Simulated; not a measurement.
# Na on Ta(110): change of the work function, part 2 of 6

Wanted: Δφ(θ) for Na/Ta(110), starting from the longbridge site.

Plane-wave DFT, PBE, built-in PAW (the session's first sound run).

So far, work function, upper face (eV): step 2 (the clean slab) 4.76.

**3. The covered slab, k-mesh 4×4×1, coverage 0.111 ML**

System of this step: Na/Ta(110). The cell holds 37 atoms: 36 Ta and 1 Na. Its edges and angles: a = 8.600 Å, b = 8.600 Å, c = 28.051 Å, α = 90.0°, β = 90.0°, γ = 70.5°. Vacuum lies along c.

The clean slab as it ended is repeated in the plane and the adsorbate is set on one face; the cell's size fixes the coverage, and the k-mesh shrinks with it to keep the sampling density about even. Adsorbate and upper layers relax, since the dipole depends on the height.

Contents of input.yaml:

```yaml
crystal:
  lattice:
    - [7.0215703371, -4.965, 0.0]
    - [7.0215703371, 4.965, 0.0]
    - [0.0, 0.0, 28.0506511798]
  atoms:
    - { symbol: Ta, position: [0.0, 0.0, 0.3208481665] }
    - { symbol: Ta, position: [0.1666666667, 0.1666666667, 0.4042873506] }
    - { symbol: Ta, position: [0.0, 0.0, 0.4878985716] }
    - { symbol: Ta, position: [0.1666666667, 0.1666666667, 0.5680767763] }
    - { symbol: Ta, position: [0.0, 0.3333333333, 0.3208481665] }
    - { symbol: Ta, position: [0.1666666667, 0.5, 0.4042873506] }
    - { symbol: Ta, position: [0.0, 0.3333333333, 0.4878985716] }
    - { symbol: Ta, position: [0.1666666667, 0.5, 0.5680767763] }
    - { symbol: Ta, position: [0.0, 0.6666666667, 0.3208481665] }
    - { symbol: Ta, position: [0.1666666667, 0.8333333333, 0.4042873506] }
    - { symbol: Ta, position: [0.0, 0.6666666667, 0.4878985716] }
    - { symbol: Ta, position: [0.1666666667, 0.8333333333, 0.5680767763] }
    - { symbol: Ta, position: [0.3333333333, 0.0, 0.3208481665] }
    - { symbol: Ta, position: [0.5, 0.1666666667, 0.4042873506] }
    - { symbol: Ta, position: [0.3333333333, 0.0, 0.4878985716] }
    - { symbol: Ta, position: [0.5, 0.1666666667, 0.5680767763] }
    - { symbol: Ta, position: [0.3333333333, 0.3333333333, 0.3208481665] }
    - { symbol: Ta, position: [0.5, 0.5, 0.4042873506] }
    - { symbol: Ta, position: [0.3333333333, 0.3333333333, 0.4878985716] }
    - { symbol: Ta, position: [0.5, 0.5, 0.5680767763] }
    - { symbol: Ta, position: [0.3333333333, 0.6666666667, 0.3208481665] }
    - { symbol: Ta, position: [0.5, 0.8333333333, 0.4042873506] }
    - { symbol: Ta, position: [0.3333333333, 0.6666666667, 0.4878985716] }
    - { symbol: Ta, position: [0.5, 0.8333333333, 0.5680767763] }
    - { symbol: Ta, position: [0.6666666667, 0.0, 0.3208481665] }
    - { symbol: Ta, position: [0.8333333333, 0.1666666667, 0.4042873506] }
    - { symbol: Ta, position: [0.6666666667, 0.0, 0.4878985716] }
    - { symbol: Ta, position: [0.8333333333, 0.1666666667, 0.5680767763] }
    - { symbol: Ta, position: [0.6666666667, 0.3333333333, 0.3208481665] }
    - { symbol: Ta, position: [0.8333333333, 0.5, 0.4042873506] }
    - { symbol: Ta, position: [0.6666666667, 0.3333333333, 0.4878985716] }
    - { symbol: Ta, position: [0.8333333333, 0.5, 0.5680767763] }
    - { symbol: Ta, position: [0.6666666667, 0.6666666667, 0.3208481665] }
    - { symbol: Ta, position: [0.8333333333, 0.8333333333, 0.4042873506] }
    - { symbol: Ta, position: [0.6666666667, 0.6666666667, 0.4878985716] }
    - { symbol: Ta, position: [0.8333333333, 0.8333333333, 0.5680767763] }
    - { symbol: Na, position: [0.0, 0.0, 0.6791518335] }
kpoints:
  mp_grid: { grid: [4, 4, 1] }
hamiltonian:
  xc: pbe
scf:
  occupations: { method: fermi_dirac, width: 0.1 }
  convergence: { dr2_threshold: 1.0e-08 }
efield:
  axis: 3
  dipole_correction: true
  ramp_position: 0.97
  ramp_width: 0.06
relax:
  f_tol: 0.02
  max_steps: 60
  constraints:
    - { sites: [0, 1, 4, 5, 8, 9, 12, 13, 16, 17, 20, 21, 24, 25, 28, 29, 32, 33] }
output:
  bader: true
  write_potential: true
  write_density: true
  volumetric_format: npy
```

On the command line:

```sh
> dft run input.yaml --threads 4 --pin off --max-ram 12288MiB --backend cpu --events-out ev --progress --plain --runs-dir out
```

Numbers of over 12 decimals in the logs are rounded to 6 here.

Output:

```text
[...]
Crystal: 37 atoms, lattice volume = 1955.809 Å³
Basis set: ecut = 420 eV, 38307 PW (Γ), exchange–correlation on 120×120×384 points (8 copies of the dense FFT grid, shifted against one another)
Bands: 287, of which v1, the nominal top of the filled ones, is band 239 counted from 1 (238 counted from 0)
Symmetry: 4 space group operations
[...]
k-points: 7 of 16
[...]
SCF iter   1: F=—  HF=-359028.628756 eV  |F-HF|=—  |Δ(HF+E_count)|=         —  Δρ=5.08e-3  dr2=1.25e1  ethr=1.77e-3  p=0.856 e·Å  D=7.92e-2 V/Å  ΔV_dip=-2.22 eV  dr2_dipole=2.85e0  V_vac-E_F(+/−)=2.81/5.03 eV  ⟨swp⟩=13.7  Hψ=10757  notcnv=0
[...]
SCF iter   9: F=-359028.341857 eV  HF=-359028.341857 eV  |F-HF|=4.39e-8  |Δ(HF+E_count)|=   2.20e-7  Δρ=5.61e-7  dr2=9.28e-9  ethr=2.10e-12  p=0.779 e·Å  D=7.21e-2 V/Å  ΔV_dip=-2.02 eV  dr2_dipole=1.99e-10  V_vac-E_F(+/−)=2.78/4.80 eV  ⟨swp⟩=9.3  Hψ=15436  notcnv=0
SCF 1 converged in 9 iterations: F = -359028.341857 eV  dr2 = 9.28e-9
[...]
relax step   1: F+E_penalty+E_count = -359028.34185671 eV  Δ(F+E_penalty+E_count) = +0.000e0 eV  max|allowed force component| = 5.266e-1 eV/Å  Δτ_max = 0.0000 Å  (9 SCF iters, accepted)
[...]
SCF iter   9: F=-359028.367288 eV  HF=-359028.367288 eV  |F-HF|=6.87e-9  |Δ(HF+E_count)|=   9.87e-8  Δρ=2.83e-7  dr2=3.20e-9  ethr=2.10e-12  p=0.720 e·Å  D=6.66e-2 V/Å  ΔV_dip=-1.87 eV  dr2_dipole=9.80e-11  V_vac-E_F(+/−)=2.93/4.80 eV  ⟨swp⟩=11.0  Hψ=14191  notcnv=0
SCF 2 converged in 9 iterations: F = -359028.367288 eV  dr2 = 3.20e-9
[...]
relax step   2: F+E_penalty+E_count = -359028.36728778 eV  Δ(F+E_penalty+E_count) = -2.543e-2 eV  max|allowed force component| = 4.001e-1 eV/Å  Δτ_max = 0.0939 Å  (9 SCF iters, accepted)
SCF iter   1: F=—  HF=-359028.447116 eV  |F-HF|=—  |Δ(HF+E_count)|=         —  Δρ=1.54e-3  dr2=2.45e-1  ethr=1.52e-3  p=0.720 e·Å  D=6.66e-2 V/Å  ΔV_dip=-1.87 eV  dr2_dipole=1.79e-2  V_vac-E_F(+/−)=2.94/4.81 eV  ⟨swp⟩=10.3  Hψ=6032  notcnv=0  defer=3
[...]
SCF iter   9: F=-359028.439925 eV  HF=-359028.439925 eV  |F-HF|=7.33e-9  |Δ(HF+E_count)|=   4.39e-8  Δρ=2.21e-7  dr2=2.07e-9  ethr=2.10e-12  p=0.659 e·Å  D=6.09e-2 V/Å  ΔV_dip=-1.71 eV  dr2_dipole=2.16e-13  V_vac-E_F(+/−)=3.09/4.80 eV  ⟨swp⟩=11.0  Hψ=13959  notcnv=0
SCF 3 converged in 9 iterations: F = -359028.439925 eV  dr2 = 2.07e-9
[...]
relax step   3: F+E_penalty+E_count = -359028.43992466 eV  Δ(F+E_penalty+E_count) = -7.264e-2 eV  max|allowed force component| = 7.827e-2 eV/Å  Δτ_max = 0.1708 Å  (9 SCF iters, accepted)
SCF iter   1: F=—  HF=-359028.444158 eV  |F-HF|=—  |Δ(HF+E_count)|=         —  Δρ=4.50e-4  dr2=3.00e-2  ethr=4.80e-5  p=0.659 e·Å  D=6.09e-2 V/Å  ΔV_dip=-1.71 eV  dr2_dipole=4.38e-3  V_vac-E_F(+/−)=3.10/4.80 eV  ⟨swp⟩=10.9  Hψ=6148  notcnv=0  defer=4
[...]
SCF iter   8: F=-359028.443274 eV  HF=-359028.443274 eV  |F-HF|=1.44e-8  |Δ(HF+E_count)|=   2.22e-8  Δρ=1.88e-7  dr2=9.70e-10  ethr=2.10e-12  p=0.643 e·Å  D=5.94e-2 V/Å  ΔV_dip=-1.67 eV  dr2_dipole=5.51e-12  V_vac-E_F(+/−)=3.13/4.80 eV  ⟨swp⟩=10.7  Hψ=13912  notcnv=0
SCF 4 converged in 8 iterations: F = -359028.443274 eV  dr2 = 9.70e-10
relax step   4: F+E_penalty+E_count = -359028.44327408 eV  Δ(F+E_penalty+E_count) = -3.349e-3 eV  max|allowed force component| = 1.738e-2 eV/Å  Δτ_max = 0.0516 Å  (8 SCF iters, accepted)
NSCF: frozen V_eff on 7 k-points
the band table was solved once a step of the walk had ended and its energy, with any forces and stress, was formed, with the checks that follow a solve (7883 applications of the Hamiltonian). They found nothing against the state; the energy, forces and stress were not computed again (output.eigenvalues in the input reference)
WARN: The output density's exchange-correlation potential varies sharply where the density is thin. Do not read a vacuum level from v_tot or v_xc, or from such a field of the output density. On a cell that repeats whose density bears no net charge and no dipole along the vacuum's axis use v_es (v_loc + v_h of the components); under efield.dipole_correction with no amplitude use v_es + v_field, which holds any externa [...]
SCF converged after 8 iterations
Free energy (F): -359028.443274 eV
[...]
Internal energy: -359026.766529 eV  (E = F + TS)
E sigma→0 (E₀):  -359027.604902 eV
Entropy (-TS):   -1.676745 eV (-45.317 meV/atom)
Fermi energy:    3.774671 eV
Dipole field:    D = 0.059444 V/Å  (p = 0.642499 e·Å, saw-weighted, corrected)
Work function:   Φ+ = 3.1350 eV   Φ− = 4.8024 eV
[...]
--- Forces (eV/Å), atoms counted from 1 ---
  atom   1  Ta     0.00000000     0.00000000     0.42949711
  atom   2  Ta     0.00670029     0.00000000    -0.41036705
  atom   3  Ta     0.00000000     0.00000000     0.00168726
  atom   4  Ta    -0.01194645     0.00000000     0.00552688
  atom   5  Ta    -0.00155599    -0.00101234     0.43212857
  atom   6  Ta    -0.01858536     0.00697144    -0.40953198
  atom   7  Ta     0.00731310    -0.00556472    -0.00872587
  atom   8  Ta    -0.00373428     0.00178153     0.00633560
  atom   9  Ta     0.00155599     0.00101234     0.43212857
  atom  10  Ta     0.00000000     0.00999709    -0.45511351
  atom  11  Ta    -0.00731310     0.00556472    -0.00872587
  atom  12  Ta     0.00000000    -0.00070149     0.00522761
  atom  13  Ta    -0.00155599     0.00101234     0.43212857
  atom  14  Ta    -0.01858536    -0.00697144    -0.40953198
  atom  15  Ta     0.00731310     0.00556472    -0.00872587
  atom  16  Ta    -0.00373428    -0.00178153     0.00633560
  atom  17  Ta    -0.00277563     0.00000000     0.42478502
  atom  18  Ta     0.00000000     0.00000000    -0.47173096
  atom  19  Ta     0.01644202     0.00000000    -0.00958778
  atom  20  Ta     0.00000000     0.00000000     0.00466674
  atom  21  Ta     0.00000000     0.00347568     0.41960740
  atom  22  Ta     0.01858536     0.00697144    -0.40953198
  atom  23  Ta     0.00000000     0.00475916    -0.01122986
  atom  24  Ta     0.00373428     0.00178153     0.00633560
  atom  25  Ta     0.00155599    -0.00101234     0.43212857
  atom  26  Ta     0.00000000    -0.00999709    -0.45511351
  atom  27  Ta    -0.00731310    -0.00556472    -0.00872587
  atom  28  Ta     0.00000000     0.00070149     0.00522761
  atom  29  Ta     0.00000000    -0.00347568     0.41960740
  atom  30  Ta     0.01858536    -0.00697144    -0.40953198
  atom  31  Ta     0.00000000    -0.00475916    -0.01122986
  atom  32  Ta     0.00373428    -0.00178153     0.00633560
  atom  33  Ta     0.00277563     0.00000000     0.42478502
  atom  34  Ta    -0.00670029     0.00000000    -0.41036705
  atom  35  Ta    -0.01644202     0.00000000    -0.00958778
  atom  36  Ta     0.01194645     0.00000000     0.00552688
  atom  37  Na     0.00000000     0.00000000     0.01738066
  max |Σ_I F_I| component: 2.35e-5 eV/Å
--- Band table (eV; the first three rows and the last of 7) ---
  k-point 0: bands = [... 235 lower, 3.6495, 3.6547, 3.7189, 3.7197, 3.7213, 3.7224, 3.9015, 3.9263, ... 44 higher]
  k-point 1: bands = [... 235 lower, 3.6104, 3.6839, 3.7303, 3.7789, 3.8793, 3.8879, 3.9660, 3.9922, ... 44 higher]
  k-point 2: bands = [... 235 lower, 3.6374, 3.7119, 3.7508, 3.7752, 3.7954, 3.8159, 3.8232, 3.8991, ... 44 higher]
  k-point 6: bands = [... 235 lower, 3.6155, 3.6218, 3.6247, 3.7896, 3.8037, 3.8535, 3.8724, 3.8865, ... 44 higher]
--- Relaxed structure (4 steps of the walk, 4 accepted, 0 SCFs on fresh bases) ---
  F+E_penalty+E_count = -359028.44327408 eV   max|allowed force component| = 1.738e-2 eV/Å
  atoms:
    - { symbol: Ta, position: [0.0, 0.0, 0.3208481665] }
    - { symbol: Ta, position: [0.1666666667, 0.1666666667, 0.404287] }
    - { symbol: Ta, position: [0.0, 0.0, 0.487637] }
    - { symbol: Ta, position: [0.166337, 0.166337, 0.568709] }
    - { symbol: Ta, position: [0.0, 0.3333333333, 0.3208481665] }
    - { symbol: Ta, position: [0.1666666667, 0.5, 0.404287] }
    - { symbol: Ta, position: [-0.000226589, 0.333497, 0.487941] }
    - { symbol: Ta, position: [0.166964, 0.500364, 0.568782] }
    - { symbol: Ta, position: [0.0, 0.6666666667, 0.3208481665] }
    - { symbol: Ta, position: [0.166667, 0.833333, 0.404287] }
    - { symbol: Ta, position: [0.000226589, 0.666503, 0.487941] }
    - { symbol: Ta, position: [0.167859, 0.832141, 0.567657] }
    - { symbol: Ta, position: [0.3333333333, 0.0, 0.3208481665] }
    - { symbol: Ta, position: [0.5, 0.1666666667, 0.404287] }
    - { symbol: Ta, position: [0.333497, -0.000226589, 0.487941] }
    - { symbol: Ta, position: [0.500364, 0.166964, 0.568782] }
    - { symbol: Ta, position: [0.3333333333, 0.3333333333, 0.3208481665] }
    - { symbol: Ta, position: [0.5, 0.5, 0.404287] }
    - { symbol: Ta, position: [0.333320, 0.333320, 0.487851] }
    - { symbol: Ta, position: [0.5, 0.5, 0.568544] }
    - { symbol: Ta, position: [0.333333, 0.6666666667, 0.3208481665] }
    - { symbol: Ta, position: [0.5, 0.833333, 0.404287] }
    - { symbol: Ta, position: [0.334431, 0.665569, 0.487324] }
    - { symbol: Ta, position: [0.499636, 0.833036, 0.568782] }
    - { symbol: Ta, position: [0.6666666667, 0.0, 0.3208481665] }
    - { symbol: Ta, position: [0.833333, 0.166667, 0.404287] }
    - { symbol: Ta, position: [0.666503, 0.000226589, 0.487941] }
    - { symbol: Ta, position: [0.832141, 0.167859, 0.567657] }
    - { symbol: Ta, position: [0.6666666667, 0.333333, 0.3208481665] }
    - { symbol: Ta, position: [0.833333, 0.5, 0.404287] }
    - { symbol: Ta, position: [0.665569, 0.334431, 0.487324] }
    - { symbol: Ta, position: [0.833036, 0.499636, 0.568782] }
    - { symbol: Ta, position: [0.6666666667, 0.6666666667, 0.3208481665] }
    - { symbol: Ta, position: [0.8333333333, 0.8333333333, 0.404287] }
    - { symbol: Ta, position: [0.666680, 0.666680, 0.487851] }
    - { symbol: Ta, position: [0.833663, 0.833663, 0.568709] }
    - { symbol: Na, position: [0.0, 0.0, 0.667876] }
--- Bader charges: 37 sites ---
  site symbol  charge [e]  shift [e]
     0     Ta     -0.1058     0.0000
     1     Ta      0.1060     0.0000
     2     Ta      0.0982     0.0000
     3     Ta     -0.2124     0.0001
     4     Ta     -0.1071     0.0000
     5     Ta      0.1049     0.0000
     6     Ta      0.1106     0.0000
     7     Ta     -0.1365     0.0000
     8     Ta     -0.1071     0.0000
     9     Ta      0.1049     0.0000
    10     Ta      0.1106     0.0000
    11     Ta     -0.2887     0.0001
    12     Ta     -0.1072     0.0000
    13     Ta      0.1049     0.0000
    14     Ta      0.1106     0.0000
    15     Ta     -0.1365     0.0000
    16     Ta     -0.1078     0.0000
    17     Ta      0.1033     0.0000
    18     Ta      0.1055     0.0000
    19     Ta     -0.1250     0.0000
    20     Ta     -0.1064     0.0000
    21     Ta      0.1049     0.0000
    22     Ta      0.1022     0.0000
    23     Ta     -0.1365     0.0000
    24     Ta     -0.1072     0.0000
    25     Ta      0.1049     0.0000
    26     Ta      0.1106     0.0000
    27     Ta     -0.2887     0.0001
    28     Ta     -0.1065     0.0000
    29     Ta      0.1049     0.0000
    30     Ta      0.1023     0.0000
    31     Ta     -0.1365     0.0000
    32     Ta     -0.1078     0.0000
    33     Ta      0.1060     0.0000
    34     Ta      0.1054     0.0000
    35     Ta     -0.2124     0.0001
    36     Na      0.7351     0.0004
  estimated error of the sums over rays = 6.6e-4 e
```

It took 13 min on 4 threads of Arm Neoverse V1, shared host; peak memory 10 GiB; 52 min of CPU time.

Step by step:

```csv
step,energy less that of the first step (eV),largest force component (eV/Å)
1,0.0000,0.5266
2,-0.0254,0.4001
3,-0.0981,0.0783
4,-0.1014,0.0174
```

The run keeps the 4 symmetry operations that it works with, so distortions that break them were not tested.

The atoms that moved most (Å):

```csv
atom,dx,dy,dz,length
Na37,0.000,0.000,-0.316,0.316
Ta32,-0.005,0.000,0.020,0.020
Ta24,-0.005,0.000,0.020,0.020
Ta16,0.005,0.000,0.020,0.020
Ta8,0.005,0.000,0.020,0.020
Ta23,0.000,-0.011,-0.016,0.019
Ta31,0.000,0.011,-0.016,0.019
Ta36,0.005,0.000,0.018,0.018
```

Final coordinates:

```xyz
37
Lattice="7.0216 -4.9650 0.0000 7.0216 4.9650 0.0000 0.0000 0.0000 28.0507" Properties=species:S:1:pos:R:3
Ta    0.0000    0.0000    9.0000
Ta    2.3405    0.0000   11.3405
Ta    0.0000    0.0000   13.6785
Ta    2.3359    0.0000   15.9526
Ta    2.3405    1.6550    9.0000
Ta    4.6810    1.6550   11.3405
Ta    2.3401    1.6569   13.6871
Ta    4.6857    1.6553   15.9547
Ta    4.6810    3.3100    9.0000
Ta    7.0216    3.3100   11.3405
Ta    4.6815    3.3081   13.6871
Ta    7.0216    3.2982   15.9231
Ta    2.3405   -1.6550    9.0000
Ta    4.6810   -1.6550   11.3405
Ta    2.3401   -1.6569   13.6871
Ta    4.6857   -1.6553   15.9547
Ta    4.6810    0.0000    9.0000
Ta    7.0216    0.0000   11.3405
Ta    4.6809    0.0000   13.6845
Ta    7.0216    0.0000   15.9480
Ta    7.0216    1.6550    9.0000
Ta    9.3621    1.6550   11.3405
Ta    7.0216    1.6441   13.6698
Ta    9.3575    1.6553   15.9547
Ta    4.6810   -3.3100    9.0000
Ta    7.0216   -3.3100   11.3405
Ta    4.6815   -3.3081   13.6871
Ta    7.0216   -3.2982   15.9231
Ta    7.0216   -1.6550    9.0000
Ta    9.3621   -1.6550   11.3405
Ta    7.0216   -1.6441   13.6698
Ta    9.3575   -1.6553   15.9547
Ta    9.3621    0.0000    9.0000
Ta   11.7026    0.0000   11.3405
Ta    9.3623    0.0000   13.6845
Ta   11.7073    0.0000   15.9526
Na    0.0000    0.0000   18.7343
```

This step gave:

| Quantity | Value |
| --- | --- |
| energy at zero smearing | -359027.6049 eV |
| work function, upper face | 3.135 eV |
| work function, lower face | 4.802 eV |
| dipole along the normal | 0.6425 e·Å |
| step between the vacuum levels | -1.667 eV |

Running mean over 2.341 Å of the planar mean; the ramp of the sawtooth is left out. Table of electron's electrostatic potential energy less the Fermi level by z:

```csv
z (Å),electron's electrostatic potential energy less the Fermi level (eV)
4,4.80
5,4.78
6,4.61
7,2.96
8,-5.20
9,-10.1
10,-10.0
11,-9.98
12,-9.97
13,-9.97
14,-10.2
15,-10.7
16,-10.1
17,-4.82
18,2.12
19,2.87
20,2.96
21,3.12
22,3.13
23,3.13
24,3.13
```

The relaxation took 4 steps and lowered the energy by 0.10 eV; the largest force on the free atoms ends at 0.017 eV/Å.

The covered face has 3.13 eV, -1.63 eV against the clean one; the bare back face has moved by -0.02 eV, a measure of how thin the slab is.

(Continued in part 3 of 6.)

[Logs are printed without paths, hosts, clocks, repeated set-up lines and the standing remarks that a program may print on its own settings, such as how far it seeks lower states.]

[Hosts, paths, dates, database ids (printed as entryN), source tags and the programs' standing remarks are cut or masked in the printed files.]

[Maps of the electrostatic potential energy from the program leave out the sawtooth potential of an applied field or a dipole correction, so their vacuum need not be flat; planar profiles and work functions include it.]
